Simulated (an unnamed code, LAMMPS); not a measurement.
# How settings change the result for free surface of aqueous N(CH3)4+ and OH-, 6.6 mol of salt per kg of water at 400 K (221 atoms), part 2 of 3

Aim: see how far forces, energy and gap of free surface of aqueous N(CH3)4+ and OH-, 6.6 mol of salt per kg of water at 400 K (221 atoms) move when the settings change, and what each change costs. A setting counts as converged where the r.m.s. difference of forces stays under 1 % of the r.m.s. force.

unnamed code; Kohn-Sham DFT, PBE+D3(BJ), PAW (set soft_2), plane waves.

The cell: 20 C, 5 N, 149 H and 47 O. The network of contacts between molecules at the start is that of the classical potential that made the cell. The concentration wasn't checked against solubility and may exceed it. Beside vacuum, support functions can miss their usual error bounds without a warning. Sampling is at Γ alone, for a cell whose shortest periodic width is 12 Å.

So far. Step 4 (Support functions medium): Forces differ from the reference by 11 meV/Å r.m.s., 1.3 % of their size, over a tolerance of 1 %; the energy by -4.9 meV/atom. It took 2.1 min and 15 cycles; the reference's time can't be set against it, since the two runs asked for unlike analyses. Step 5 (Dispersion off): Forces differ from the reference by 6.2 meV/Å r.m.s., 0.79 % of their size.

**6. Cutoff 300 eV**

The basis is cut, and this run measures the price in accuracy. It goes from 420 to 300 eV.

This step: Kohn-Sham DFT, PBE+D3(BJ), PAW (set soft_2), plane waves (unnamed code).

File input.yaml:

```yaml
crystal:
  lattice:
    - [11.70752, 0.0, 0.0]
    - [0.0, 11.70752, 0.0]
    - [0.0, 0.0, 26.47101]
  atoms:
    [... the 221 atom lines of step 3 ...]
kpoints:
  mp_grid: { grid: [1, 1, 1] }
hamiltonian:
  xc: pbe
  dispersion: d3bj
scf:
  occupations: { method: fixed }
output:
  forces: true
  populations: intrinsic
  dos:
    method: { smearing: { sigma: 0.1 } }
    de: 0.1
    projected: { site_lists: { C: [C], H: [H], "N": ["N"], O: [O] } }
  eigenvalues: true
basis:
  ecutwfc: "300 eV"
```

Started as:

```bash
> dft run input.yaml --threads 8 --pin off --max-ram 15872MiB --backend cpu --events-out ev --progress --plain --runs-dir out
```

Numbers of over 12 decimals in the logs are rounded to 6 here.

Log:

```text
Warning: basis.ecutwfc = 300 eV is below the records' recommended 420 eV, and the density's cutoff is lower with it unless basis.ecutrho_ratio is high enough to keep the records' density cutoff: compare with a run at a higher cutoff
[...]
Crystal: 221 atoms, lattice volume = 3628.276 Å³
Basis set: ecut = 300 eV, 42847 PW (Γ), exchange–correlation on 144×144×300 points (8 copies of the dense FFT grid, shifted against one another)
Bands: 489, of which v1, the nominal top of the filled ones, is band 268 counted from 1 (267 counted from 0)
Symmetry: 1 space group operations
[...]
k-points: 1
[...]
SCF iter   1: F=—  HF=-35968.267857 eV  |F-HF|=—  |Δ(HF+E_count)|=         —  Δρ=1.04e-2  dr2=1.31e0  ethr=1.77e-3  ⟨swp⟩=5.0  Hψ=1719  notcnv=0  defer=219
[...]
SCF iter   9: F=-35968.202411 eV  HF=-35968.202411 eV  |F-HF|=1.05e-8  |Δ(HF+E_count)|=   1.59e-7  Δρ=1.46e-6  dr2=5.28e-8  ethr=1.87e-11  ⟨swp⟩=20.0  Hψ=4093  notcnv=0
SCF 1 converged in 9 iterations: F = -35968.202411 eV  dr2 = 5.28e-8
[...]
SCF converged after 9 iterations
Free energy (F): -35968.202411 eV
[...]
Internal energy: -35968.202411 eV  (E = F + TS)
E sigma→0 (E₀):  -35968.202411 eV
Fermi energy:    -2.740315 eV
[...]
--- Forces (eV/Å), atoms counted from 1 ---
  atom   1  C      0.88669816     1.63010342    -2.85396408
  atom   2  N      0.21877186     1.51492860    -0.16845368
  atom   3  C     -0.66321137     3.12312357     1.50178565
  atom   4  C     -0.06438583    -0.07582316    -0.92330221
  atom   5  C      0.87757788    -0.78362967    -0.41727668
  atom   6  H     -0.85532044    -0.52602848     0.03586673
  atom   7  H     -0.31704265    -0.90345894     1.58481260
  atom   8  H      0.13356254     0.20766899     0.84990852
  atom   9  H      1.06317392    -0.64186931    -0.68676864
  atom  10  H     -0.12412425    -1.85225429    -0.48274463
  atom  11  H     -0.05097331    -0.46097735     0.60610924
  atom  12  H     -0.06396948     0.19483063     0.51475016
  atom  13  H     -0.55310455    -0.12481334     0.28593802
  atom  14  H      0.32642240    -0.39651065    -0.22479967
[...]
atom 220  O      0.16708750     0.77428986     0.36481712
  atom 221  H     -0.23804526    -0.70194269     0.18066447
  max |Σ_I F_I| component: 7.91e-5 eV/Å
--- Band table (eV) ---
[...]
--- intrinsic populations: 221 sites ---
  site symbol       q [e]
     0      C      4.4144
     1      N      4.8961
     2      C      4.4244
[...]
220      H      0.6674
  spilling = 0.000000 (of n_electrons = 536.000000)
```

The job ended after 16 s (8 threads of Intel Xeon Platinum 8488C (Sapphire Rapids), shared host; peak memory 3.2 GiB).

The program notes that the cutoff lies under the one recommended for these potentials.

Forces differ from the reference by 42 meV/Å r.m.s., 5.4 % of their size, far over a tolerance of 1 %; the energy by +139 meV/atom and the gap by -0.019 eV. The setting is coarser than the default on purpose.

**7. Functional r2SCAN+D3(BJ) (500 eV)**

The meta-GGA r2SCAN uses the kinetic energy density as well as the density and its gradient. Besides, the parameters of the dispersion term change with the functional and the cutoff goes from 420 to 500 eV.

This step: Kohn-Sham DFT, r2SCAN+D3(BJ), PAW (set soft_2), plane waves (unnamed code).

Edit input.yaml of step 6 so:

```diff
@@ -10,3 +10,3 @@
 hamiltonian:
-  xc: pbe
+  xc: r2scan
   dispersion: d3bj
@@ -16,3 +16,3 @@
   forces: true
-  populations: intrinsic
+  populations: true
   dos:
@@ -22,3 +22 @@
   eigenvalues: true
-basis:
-  ecutwfc: "300 eV"
```

Log:

```text
Warning: the engine holds no damping parameters fitted to this dispersion correction and functional, so the run takes those fitted to r2scan beside the three-body term, which d3bj leaves out (hamiltonian.dispersion, under Limitations)
[...]
Crystal: 221 atoms, lattice volume = 3628.276 Å³
Basis set: ecut = 500 eV, 92137 PW (Γ), exchange–correlation on 360×360×800 points (64 copies of the dense FFT grid, shifted against one another)
Bands: 489, of which v1, the nominal top of the filled ones, is band 268 counted from 1 (267 counted from 0)
Symmetry: 1 space group operations
[...]
k-points: 1
[...]
SCF iter   1: F=—  HF=-36076.584582 eV  |F-HF|=—  |Δ(HF+E_count)|=         —  Δρ=5.14e-3  dr2=1.22e0  dr2_τ=1.09e1  ethr=1.77e-3  ⟨swp⟩=5.0  Hψ=1740  notcnv=0  defer=219
[...]
SCF iter   8: F=—  HF=-36072.871691 eV  |F-HF|=—  |Δ(HF+E_count)|=   7.65e-6  Δρ=5.08e-6  dr2=6.78e-7  dr2_τ=1.28e-7  ethr=9.99e-10  ⟨swp⟩=3.0  Hψ=544  notcnv=0  defer=218
SCF iter   9: F=-36072.871692 eV  HF=-36072.871692 eV  |F-HF|=5.20e-8  |Δ(HF+E_count)|=   8.68e-7  Δρ=1.59e-6  dr2=7.08e-8  dr2_τ=1.17e-8  ethr=1.87e-11  ⟨swp⟩=22.0  Hψ=4390  notcnv=0
SCF 1 converged in 9 iterations: F = -36072.871692 eV  dr2 = 7.08e-8
[...]
SCF converged after 9 iterations
Free energy (F): -36072.871692 eV
[...]
Internal energy: -36072.871692 eV  (E = F + TS)
E sigma→0 (E₀):  -36072.871692 eV
Fermi energy:    -3.039206 eV
[...]
Σ components = -36072.871692   (vs F -36072.871692, Δ=0.00e0)
--- Forces (eV/Å), atoms counted from 1 ---
  atom   1  C      0.87985448     1.71897589    -2.85419662
  atom   2  N      0.18775276     1.40163884    -0.16954589
  atom   3  C     -0.71893210     3.29525106     1.34345575
  atom   4  C      0.17372357    -0.13417978    -0.87877248
[...]
atom 221  H     -0.16141251    -1.07576330     0.20039181
  max |Σ_I F_I| component: 3.77e-4 eV/Å
--- Band table (eV) ---
[...]
--- Löwdin populations: 221 sites ---
  site symbol       q [e]
     0      C      4.3183
     1      N      4.8713
     2      C      4.3366
[...]
220      H      0.6639
  spilling = 0.012521 (of n_electrons = 536.000000)
```

Elapsed: 56 s, on 8 threads; peak memory 10 GiB.

Notices of the run: dispersion damping borrowed.

Forces differ from the reference by 222 meV/Å r.m.s., 28 % of their size; the gap by +0.56 eV. It took 56 s and 9 cycles; the reference's time can't be set against it, since the two runs asked for unlike analyses.

**8. A run with a doubtful setting**

A doubtful change is made on purpose, to see how the program answers.

This step: Kohn-Sham DFT, PBE+D3(BJ), PAW (set soft_2), plane waves (unnamed code).

input.yaml, the sections that differ from step 7:

```yaml
hamiltonian:
  xc: pbe
  dispersion: d3bj
scf:
  occupations: { method: fixed }
  mixing: { algorithm: anderson, beta: 1.5, ndim: 1, preconditioner: none }
  max_iter: 50
output:
  forces: true
# crystal, kpoints: as in step 7
```

Log:

```text
Error: invalid value for `scf.mixing.beta`: must be finite and in (0, 1]; got 1.5
```

It took 0.03 s on 8 threads; peak memory 0.043 GiB.

The run ended with an error.

The program's message: “Error: invalid value for `scf.mixing.beta`: must be finite and in (0, 1]; got 1.5”

The fault in the input: mixing far too strong (scf.mixing.algorithm = "anderson", scf.mixing.beta = 1.5, scf.mixing.ndim = 1 and scf.mixing.preconditioner = "none"). The fix is to take out scf.mixing.algorithm and take out scf.mixing.beta.

**9. Another setting: hamiltonian.xc = "pbesol"**

PBEsol restores the gradient expansion of exchange for slowly varying densities and usually gives shorter bonds in solids than PBE. Changed here: hamiltonian.xc = "pbesol".

This step: Kohn-Sham DFT, PBEsol+D3(BJ), PAW (set soft_2), plane waves (unnamed code).

input.yaml, the sections that differ from step 8:

```yaml
hamiltonian:
  xc: pbesol
  dispersion: d3bj
scf:
  occupations: { method: fixed }
output:
  forces: true
  populations: true
  dos:
    method: { smearing: { sigma: 0.15 } }
    de: 0.1
    projected: { site_lists: { C: [C], H: [H], "N": ["N"], O: [O] } }
  eigenvalues: true
# crystal, kpoints: as in step 8
```

Log:

```text
[...]
Crystal: 221 atoms, lattice volume = 3628.276 Å³
Basis set: ecut = 420 eV, 71001 PW (Γ), exchange–correlation on 160×160×360 points (8 copies of the dense FFT grid, shifted against one another)
Bands: 489, of which v1, the nominal top of the filled ones, is band 268 counted from 1 (267 counted from 0)
Symmetry: 1 space group operations
[...]
k-points: 1
[...]
SCF iter   1: F=—  HF=-35542.245784 eV  |F-HF|=—  |Δ(HF+E_count)|=         —  Δρ=4.50e-3  dr2=7.77e-1  ethr=1.77e-3  ⟨swp⟩=5.0  Hψ=1732  notcnv=0  defer=219
[...]
SCF iter   8: F=—  HF=-35542.025976 eV  |F-HF|=—  |Δ(HF+E_count)|=   3.27e-6  Δρ=5.04e-6  dr2=6.33e-7  ethr=7.97e-10  ⟨swp⟩=2.0  Hψ=521  notcnv=0  defer=218
SCF iter   9: F=-35542.025976 eV  HF=-35542.025976 eV  |F-HF|=2.01e-8  |Δ(HF+E_count)|=   3.03e-7  Δρ=1.50e-6  dr2=6.18e-8  ethr=1.87e-11  ⟨swp⟩=23.0  Hψ=4286  notcnv=0
SCF 1 converged in 9 iterations: F = -35542.025976 eV  dr2 = 6.18e-8
[...]
SCF converged after 9 iterations
Free energy (F): -35542.025976 eV
[...]
Internal energy: -35542.025976 eV  (E = F + TS)
E sigma→0 (E₀):  -35542.025976 eV
Fermi energy:    -2.820060 eV
[...]
Σ components = -35542.025976   (vs F -35542.025976, Δ=0.00e0)
--- Forces (eV/Å), atoms counted from 1 ---
  atom   1  C      1.07874114     1.51072600    -3.07989050
  atom   2  N      0.21226429     1.39238882    -0.16347530
  atom   3  C     -0.64791217     3.01579749     1.85514059
  atom   4  C     -0.44489888    -0.05438446    -1.00356227
[...]
atom 221  H     -0.25269117    -0.55614047     0.17802981
  max |Σ_I F_I| component: 4.37e-4 eV/Å
--- Band table (eV) ---
[...]
--- Löwdin populations: 221 sites ---
  site symbol       q [e]
     0      C      4.3505
     1      N      4.8482
     2      C      4.3690
[...]
220      H      0.6590
  spilling = 0.012217 (of n_electrons = 536.000000)
```

Wall time 28 s (8 threads); peak memory 4.8 GiB.

Forces differ from the reference by 116 meV/Å r.m.s., 15 % of their size; the gap by +0.061 eV.

**10. The ladder side by side**

Each row is set against the plane-wave reference (Kohn-Sham DFT, PBE+D3(BJ), PAW (set soft_2), plane waves; r.m.s. force component 0.780 eV/Å). Energies are set beside the reference only for runs with its functional, potentials and electron count. Times are for 8 threads of Intel Xeon Platinum 8488C (Sapphire Rapids), shared host. The reference's time includes grids, which some other runs skip.

```csv
run,"Δ force, r.m.s. (meV/Å)",share of r.m.s. force (%),Δ energy (meV/atom),Δ gap (eV),cycles,time,host memory (GiB)
reference,-,-,-,-,9,30 s,4.9
support functions medium,10.5,1.35,-4.89,7.0e-4,15,2.1 min,7.3
dispersion off,6.18,0.792,-,0,9,25 s,4.8
cutoff 300 eV,42.4,5.43,139,-0.0195,9,16 s,3.2
functional r2SCAN+D3(BJ) (500 eV),222,28.4,-,0.562,9,56 s,10
hamiltonian.xc = "pbesol",116,14.8,-,0.0615,9,28 s,4.8
```

**11. The reference in detail**

With the settings judged, the reference run is read for its physics.

Neighbours are counted within 1.21 Å (H-O), 1.34 Å (H-C), 1.79 Å (C-N).

Length of the force by element and coordination:

| element | coordination | atoms | mean length of the force (eV/Å) | spread | least | most |
| --- | --- | --- | --- | --- | --- | --- |
| C | all | 20 | 2.12 | 1.08 | 0.434 | 4.94 |
| H | all | 149 | 1.10 | 0.556 | 0.224 | 4.61 |
| N | all | 5 | 1.92 | 0.719 | 1.24 | 3.07 |
| O | all | 47 | 0.822 | 0.461 | 0.175 | 2.69 |
| O | 1 | 5 | 1.80 | 0.587 | 0.848 | 2.69 |
| O | 2 | 42 | 0.706 | 0.264 | 0.175 | 1.21 |

Löwdin charges by element and coordination (they lack the spilled electrons, 0.030 e an atom on average):

```
element  coordination  atoms  mean charge (e)  spread   least    most
      C           all     20           -0.346  0.0184  -0.379  -0.308
      H           all    149            0.316  0.0808   0.182   0.420
      N           all      5            0.146  0.0059   0.138   0.154
      O           all     47           -0.726  0.0497  -0.874  -0.663
      O             1      5           -0.852  0.0222  -0.874  -0.819
      O             2     42           -0.711  0.0242  -0.765  -0.663
```

Density of states as counts of states in windows of 1 eV (from the Fermi level), total and the larger projections:

```csv
from (eV),to (eV),total,O p,H s,C p,O s,C s
-18,-17,8.7,0.3,1.7,0.0,6.7,0.0
-17,-16,2.0,0.1,0.4,0.0,1.6,0.0
-16,-15,0.0,0.0,0.0,0.0,0.0,0.0
-15,-14,5.2,0.0,1.3,0.2,0.0,2.4
-14,-13,21.2,0.0,5.5,0.8,0.0,9.8
-13,-12,3.6,0.0,1.0,0.1,0.0,1.7
-12,-11,1.6,0.0,0.6,0.3,0.0,0.4
-11,-10,7.5,0.0,2.9,1.5,0.0,2.0
-10,-9,0.9,0.0,0.3,0.2,0.0,0.2
-9,-8,29.3,11.1,7.9,6.0,0.1,0.8
-8,-7,69.3,35.9,19.3,8.0,0.2,1.1
-7,-6,26.1,10.4,7.9,7.0,0.1,0.1
-6,-5,29.7,4.6,8.8,13.8,0.7,0.1
-5,-4,69.7,24.7,16.7,21.2,3.3,0.1
-4,-3,48.6,35.0,4.8,3.8,3.8,0.0
-3,-2,37.7,34.8,0.7,0.3,1.2,0.0
-2,-1,58.7,57.2,0.4,0.2,0.1,0.1
-1,0,21.6,20.9,0.3,0.1,0.0,0.0
0,1,1.4,1.3,0.0,0.0,0.0,0.0
1,2,0.0,0.0,0.0,0.0,0.0,0.0
2,3,0.5,0.0,0.3,0.0,0.1,0.1
3,4,5.3,0.3,2.6,0.2,0.6,0.3
4,5,23.6,1.2,9.0,2.8,1.5,0.9
```

With fixed occupations the program's Fermi level is the highest filled level; weight inside the gap is the broadening of levels at its edges.

Between -22 and -18 eV lie 93 more states.

The levels nearest the highest filled one (over half full), pooled over k-points and spins:

```
level less the highest filled one (eV)  occupation
                                -0.756           2
                                -0.704           2
                                -0.610           2
                                -0.588           2
                               -0.0858           2
                                     0           2
                                  3.07           0
                                  3.62           0
                                  3.89           0
                                  4.20           0
                                  4.24           0
                                  4.27           0
```

Planar average of the electrostatic potential energy along the normal, with the Fermi level as zero, after a running mean with a triangular window 4 Å wide at its base:

| height (Å) | potential energy (eV) |
| --- | --- |
| 0.0 | 5.32 |
| 0.7 | 5.26 |
| 1.5 | 5.20 |
| 2.2 | 5.11 |
| 2.9 | 4.94 |
| 3.8 | 4.59 |
| 4.6 | 4.12 |
| 5.3 | 3.50 |
| 6.0 | 2.79 |
| 6.8 | 2.29 |
| 7.5 | 2.13 |
| 8.2 | 2.20 |
| 9.0 | 2.13 |
| 9.7 | 1.70 |
| 10.6 | 1.09 |
| 11.3 | 0.88 |
| 12.1 | 1.02 |
| 12.8 | 1.11 |
| 13.5 | 1.02 |
| 14.3 | 0.79 |
| 15.0 | 0.97 |
| 15.7 | 1.63 |
| 16.6 | 2.18 |
| 17.4 | 1.80 |
| 18.1 | 1.13 |
| 18.8 | 1.04 |
| 19.6 | 1.88 |
| 20.3 | 3.10 |
| 21.0 | 4.14 |
| 21.8 | 4.76 |
| 22.5 | 5.13 |
| 23.4 | 5.38 |
| 24.1 | 5.45 |
| 24.9 | 5.44 |
| 25.6 | 5.39 |
| 26.3 | 5.33 |

Electrostatic potential energy in the cb plane at fractional x = 0.005, with atoms of H and N and C and O within 0.2 Å of it. With pseudopotentials it is smooth inside the atoms' cores, unlike the true potential.

Ten even steps from '0' (-28 eV) to '9' (4 eV), each cell a mean:
```
9999999999988665789999999999988899999878999862
9999999998887530188999889999998888988316899864
9999999998888764688999878999987248888647899988
9999999999999888889999999999987248887778889999
9999999999999888888889999999987447754678889999
9999999999999887888889999999874346500178889999
9999999999999887889999999999820477732478889999
9999999999999988999999999999975788877788889999
9999999999999999999999999999998888888888889999
9999999999999999999999999999999999999999999999
9999999999999999999999999898988788999999999999
9999999999999999999999999988883268999999999999
9999999999999999999999999999982059998999998999
9999999999999999999999999999960018976788999999
9999999999999999999999999999971028841556999999
9999999999999999999899999999998789876767999999
9999999999999999656469999999999998888999999999
9888888899999995000149997789999998789999999988
9872242378899995000789985269999998889999999988
9881100017899999778999984169999999999999999887
9988852368999999999999988889855799999999998875
9999999999999999999999999999400188999999988885
9999999999999999999999999999500288999999999887
9999999999999888999999999999864789999999999988
```
Columns run along c (16.0 Å, from fractional 0.09 to 0.69 of the cell; values clipped at the 3rd and 97th percentile), rows up along b (11.7 Å). Atoms in or near the plane, at fractional coordinates: H at (0.28, 0.92), H at (0.47, 0.71), H at (0.41, 0.19), O at (0.30, 0.24), H at (0.13, 0.19), H at (0.48, 0.49).

(Part 2 of 3 ends here.)

[Logs are printed without paths, hosts, clocks, repeated set-up lines and the standing remarks that a program may print on its own settings, such as how far it seeks lower states.]

[Hosts, paths, dates, database ids (printed as entryN), source tags and the programs' standing remarks are cut or masked in the printed files.]
